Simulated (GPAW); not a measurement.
# How the k mesh moves the magnetism of Ru/1 ML Cr on Ru(0001), hcp site, 2 substrate layers

Two starts of Ru/1 ML Cr on Ru(0001), hcp site, 2 substrate layers are run at each rung of the k mesh. Which rung is enough?

Method: PBE; plane waves with GPAW's PAW setups, scalar-relativistic, in GPAW 26.7.0.

Report form: the programs' logs are mostly left out.

## (1) The structure

The cell holds 4 atoms: 3 Ru and 1 Cr. Its edges and angles: a = 2.706 Å, b = 2.706 Å, c = 20.380 Å, α = 90.0°, β = 90.0°, γ = 120.0°. pseudomorphic film on the substrate's lattice, hard-sphere layer spacings, unrelaxed, 14 A of vacuum. Vacuum lies along c.

## (2) Rung 1 (mesh 4×4×1), start ferro +

The ladder starts at a coarse mesh; cost grows with the number of points.

order1.py reads:

```python
import json
import numpy as np
from ase import Atoms
from ase.parallel import paropen, parprint
from gpaw import GPAW

atoms = Atoms(['Ru', 'Ru', 'Cr', 'Ru'],
    cell=[[2.7058, 0.0, 0.0],
         [-1.3529, 2.343292, 0.0],
         [0.0, 0.0, 20.379682]],
    scaled_positions=[[0.0, 0.0, 0.343479],
         [0.666667, 0.333333, 0.448533],
         [0.0, 0.0, 0.552527],
         [0.666667, 0.333333, 0.656521]],
    pbc=True,
    magmoms=[0.0, 0.0, 2.5, 0.0])
atoms.calc = GPAW(mode={'name': 'pw', 'ecut': 550},
    xc='PBE',
    kpts={'size': (4, 4, 1), 'gamma': True},
    occupations={'name': 'fermi-dirac', 'width': 0.1},
    convergence={'density': 1e-05, 'energy': 1e-05},
    maxiter=200,
    symmetry={'tolerance': 1e-4},
    txt='order1.txt')
e = atoms.get_potential_energy(force_consistent=True)
res = {'free_energy': e, 'energy_sigma0': atoms.get_potential_energy(), 'fermi_energy': atoms.calc.get_fermi_level()}
res['moments'] = atoms.get_magnetic_moments().tolist()
res['total'] = atoms.get_magnetic_moment()
parprint('site moments (muB):', np.round(res['moments'], 3))
parprint(f"total moment: {res['total']:.3f} muB")
parprint(f'free energy: {e:.6f} eV')
atoms.calc.write('order1.gpw')
with paropen('results.json', 'w') as f:
    json.dump(res, f)
```

Launch:

```
> OMP_NUM_THREADS=1 mpirun -n 4 gpaw python order1.py > order1.log
```

Wall time 34 s (4 MPI ranks of Intel Xeon 6975P-C (Granite Rapids), shared host); peak memory 0.93 GiB.

The run ended with an error.

The program's message: “AssertionError: {'density': np.True_, 'energy': np.False_, 'eigenstates': True}”

## (3) Rung 1 (mesh 4×2×1), start antiferro q=(0,1/2,0) +-

The second start gives the energy difference between the two end states, the quantity that is followed up the ladder. Its q is in fractions of the reciprocal vectors of the first run's cell.

order2.py reads:

```python
import json
import numpy as np
from ase import Atoms
from ase.parallel import paropen, parprint
from gpaw import GPAW

atoms = Atoms(['Ru', 'Ru', 'Ru', 'Ru', 'Cr', 'Cr', 'Ru', 'Ru'],
    cell=[[2.7058, 0.0, 0.0],
         [-2.7058, 4.686584, 0.0],
         [0.0, 0.0, 20.379682]],
    scaled_positions=[[0.0, 0.0, 0.343479],
         [0.0, 0.5, 0.343479],
         [0.666667, 0.1666665, 0.448533],
         [0.666667, 0.6666665, 0.448533],
         [0.0, 0.0, 0.552527],
         [0.0, 0.5, 0.552527],
         [0.666667, 0.1666665, 0.656521],
         [0.666667, 0.6666665, 0.656521]],
    pbc=True,
    magmoms=[0.0, 0.0, 0.0, 0.0, 2.5, -2.5, 0.0, 0.0])
atoms.calc = GPAW(mode={'name': 'pw', 'ecut': 550},
    xc='PBE',
    kpts={'size': (4, 2, 1), 'gamma': True},
    occupations={'name': 'fermi-dirac', 'width': 0.1},
    convergence={'density': 1e-05, 'energy': 1e-05},
    maxiter=200,
    symmetry={'tolerance': 1e-4},
    txt='order2.txt')
e = atoms.get_potential_energy(force_consistent=True)
res = {'free_energy': e, 'energy_sigma0': atoms.get_potential_energy(), 'fermi_energy': atoms.calc.get_fermi_level()}
res['moments'] = atoms.get_magnetic_moments().tolist()
res['total'] = atoms.get_magnetic_moment()
parprint('site moments (muB):', np.round(res['moments'], 3))
parprint(f"total moment: {res['total']:.3f} muB")
parprint(f'free energy: {e:.6f} eV')
atoms.calc.write('order2.gpw')
with paropen('results.json', 'w') as f:
    json.dump(res, f)
```

Launch:

```
> OMP_NUM_THREADS=1 mpirun -n 4 gpaw python order2.py > order2.log
```

It took 71 s on 4 MPI ranks; peak memory 1.4 GiB; 4.7 min of CPU time.

Spin moment in the augmentation sphere by atom:

```
atom  spin moment in the augmentation sphere (μB)
 Ru1                                         0.02
 Ru2                                        -0.02
 Ru3                                        -0.02
 Ru4                                         0.02
 Cr5                                         1.31
 Cr6                                        -1.31
 Ru7                                        -0.21
 Ru8                                         0.21
```

This step gave:

| Property | Result |
| --- | --- |
| magnetization | 0 μB |
| final state | antiferromagnetic |

After 41 cycles the largest moment stands at 1.31 μB.

## (4) Rung 2 (mesh 6×6×1), start ferro +

order1.py is the script of step 2 with these lines changed:

```diff
@@ -18,3 +18,3 @@
     xc='PBE',
-    kpts={'size': (4, 4, 1), 'gamma': True},
+    kpts={'size': (6, 6, 1), 'gamma': True},
     occupations={'name': 'fermi-dirac', 'width': 0.1},
```

Launch:

```
> OMP_NUM_THREADS=1 mpirun -n 4 gpaw python order1.py > order1.log
```

Run time: 28 s. Hardware: 4 MPI ranks; peak memory 0.96 GiB; 1.8 min of CPU time.

This step gave:

```yaml
final_state: non-magnetic
```

After 44 cycles the seed has died away: no moment is left.

## (5) Rung 2 (mesh 6×3×1), start antiferro q=(0,1/2,0) +-

order2.py is the script of step 3 with these lines changed:

```diff
@@ -22,3 +22,3 @@
     xc='PBE',
-    kpts={'size': (4, 2, 1), 'gamma': True},
+    kpts={'size': (6, 3, 1), 'gamma': True},
     occupations={'name': 'fermi-dirac', 'width': 0.1},
```

Launch:

```
> OMP_NUM_THREADS=1 mpirun -n 4 gpaw python order2.py > order2.log
```

Run time: 8.4 min. Hardware: 4 MPI ranks; peak memory 1.5 GiB.

The run ended with an error.

The program's message: “AssertionError: {'density': np.True_, 'energy': np.False_, 'eigenstates': True}”

## (6) Rung 3 (mesh 8×8×1), start ferro +

order1.py is the script of step 4 with these lines changed:

```diff
@@ -18,3 +18,3 @@
     xc='PBE',
-    kpts={'size': (6, 6, 1), 'gamma': True},
+    kpts={'size': (8, 8, 1), 'gamma': True},
     occupations={'name': 'fermi-dirac', 'width': 0.1},
```

Launch:

```
> OMP_NUM_THREADS=1 mpirun -n 4 gpaw python order1.py > order1.log
```

Run time: 39 s. Hardware: 4 MPI ranks; peak memory 0.97 GiB.

The run ended with an error.

The program's message: “AssertionError: {'density': np.True_, 'energy': np.False_, 'eigenstates': True}”

## (7) Rung 3 (mesh 8×4×1), start antiferro q=(0,1/2,0) +-

order2.py is the script of step 5 with these lines changed:

```diff
@@ -22,3 +22,3 @@
     xc='PBE',
-    kpts={'size': (6, 3, 1), 'gamma': True},
+    kpts={'size': (8, 4, 1), 'gamma': True},
     occupations={'name': 'fermi-dirac', 'width': 0.1},
```

Launch:

```
> OMP_NUM_THREADS=1 mpirun -n 4 gpaw python order2.py > order2.log
```

Wall time 3.7 min (4 MPI ranks); peak memory 1.6 GiB.

This step gave:

```yaml
magnetization: 0 μB
final_state: antiferromagnetic
largest_moment: 0.9103 μB
```

The largest moment moves by -0.40 μB from rung 1, at 3.2 times its CPU time.

## (8) Rung 4 (mesh 10×10×1), start ferro +

order1.py is the script of step 6 with these lines changed:

```diff
@@ -18,3 +18,3 @@
     xc='PBE',
-    kpts={'size': (8, 8, 1), 'gamma': True},
+    kpts={'size': (10, 10, 1), 'gamma': True},
     occupations={'name': 'fermi-dirac', 'width': 0.1},
```

Launch:

```
> OMP_NUM_THREADS=1 mpirun -n 4 gpaw python order1.py > order1.log
```

The job ended after 31 s (4 MPI ranks; peak memory 0.99 GiB).

Numbers from this step:

```
final state : non-magnetic
```

After 34 cycles the seed has died away: no moment is left.

## (9) Rung 4 (mesh 10×5×1), start antiferro q=(0,1/2,0) +-

order2.py is the script of step 7 with these lines changed:

```diff
@@ -22,3 +22,3 @@
     xc='PBE',
-    kpts={'size': (8, 4, 1), 'gamma': True},
+    kpts={'size': (10, 5, 1), 'gamma': True},
     occupations={'name': 'fermi-dirac', 'width': 0.1},
```

Launch:

```
> OMP_NUM_THREADS=1 mpirun -n 4 gpaw python order2.py > order2.log
```

Wall time 5.2 min (4 MPI ranks); peak memory 1.8 GiB; 21 min of CPU time.

This step gave:

```
magnetization  : 0 μB
final state    : antiferromagnetic
largest moment : 0.8610 μB
```

This start lies -3.7 meV a seeded atom from the first; its largest moment is 0.861 μB.

## (10) Rung 5 (mesh 16×16×1), start ferro +

order1.py is the script of step 8 with these lines changed:

```diff
@@ -18,3 +18,3 @@
     xc='PBE',
-    kpts={'size': (10, 10, 1), 'gamma': True},
+    kpts={'size': (16, 16, 1), 'gamma': True},
     occupations={'name': 'fermi-dirac', 'width': 0.1},
```

Launch:

```
> OMP_NUM_THREADS=1 mpirun -n 4 gpaw python order1.py > order1.log
```

Run time: 54 s. Hardware: 4 MPI ranks; peak memory 1.1 GiB; 3.6 min of CPU time.

This step gave:

| Quantity | Value |
| --- | --- |
| final state | non-magnetic |

After 32 cycles the seed has died away: no moment is left.

## (11) Rung 5 (mesh 16×8×1), start antiferro q=(0,1/2,0) +-

order2.py is the script of step 9 with these lines changed:

```diff
@@ -22,3 +22,3 @@
     xc='PBE',
-    kpts={'size': (10, 5, 1), 'gamma': True},
+    kpts={'size': (16, 8, 1), 'gamma': True},
     occupations={'name': 'fermi-dirac', 'width': 0.1},
```

Launch:

```
> OMP_NUM_THREADS=1 mpirun -n 4 gpaw python order2.py > order2.log
```

Wall time 15 min (4 MPI ranks); peak memory 2.5 GiB.

Numbers from this step:

- magnetization: 0 μB
- final state: antiferromagnetic
- largest moment: 0.8303 μB

This start lies -3.3 meV a seeded atom from the first, a change of +0.4 meV since rung 4; its largest moment is 0.830 μB.

## (12) The rungs together

Ladder, by row:

```
rung     mesh  state from the first start  state from the second start  second less first (meV a seeded atom)  moment, first (μB)  moment, second (μB)  CPU time (s)
   4  10x10x1                non-magnetic            antiferromagnetic                                 -3.732             6.07e-5                0.861          1359
   5  16x16x1                non-magnetic            antiferromagnetic                                 -3.307             6.99e-5               0.8303          3923
```

## (13) Outcome

* range of the moment in the table, second start: 0.830 to 0.861 μB
* range of CPU time: 23 min to 65 min
* range of the energy difference: -3.73 to -3.31 meV a seeded atom
* first rung from which all stay within 2 meV of the last: 4

What this shows: From rung 4 on the result stays within 0.42 meV of the last rung, inside the margin of 2 meV set for it, at 35 % of the last rung's cost. The second start ends lower on every rung of the table; whether functional and cell give the true order is another question. Rungs 1, 2 and 3 gave no pair of finished runs and are missing from the table.

[Logs and program files are shortened in this print: banners, set-up blocks, solver, clock and traceback lines can be left out without a mark of their own.]

[Logs are printed without paths, hosts, clocks, repeated set-up lines and the standing remarks that a program may print on its own settings, such as how far it seeks lower states.]

[Hosts, paths, dates, database ids (printed as entryN), source tags and the programs' standing remarks are cut or masked in the printed files.]

[Where a cell is said to come from a database of computed structures, the database is the Materials Project.]
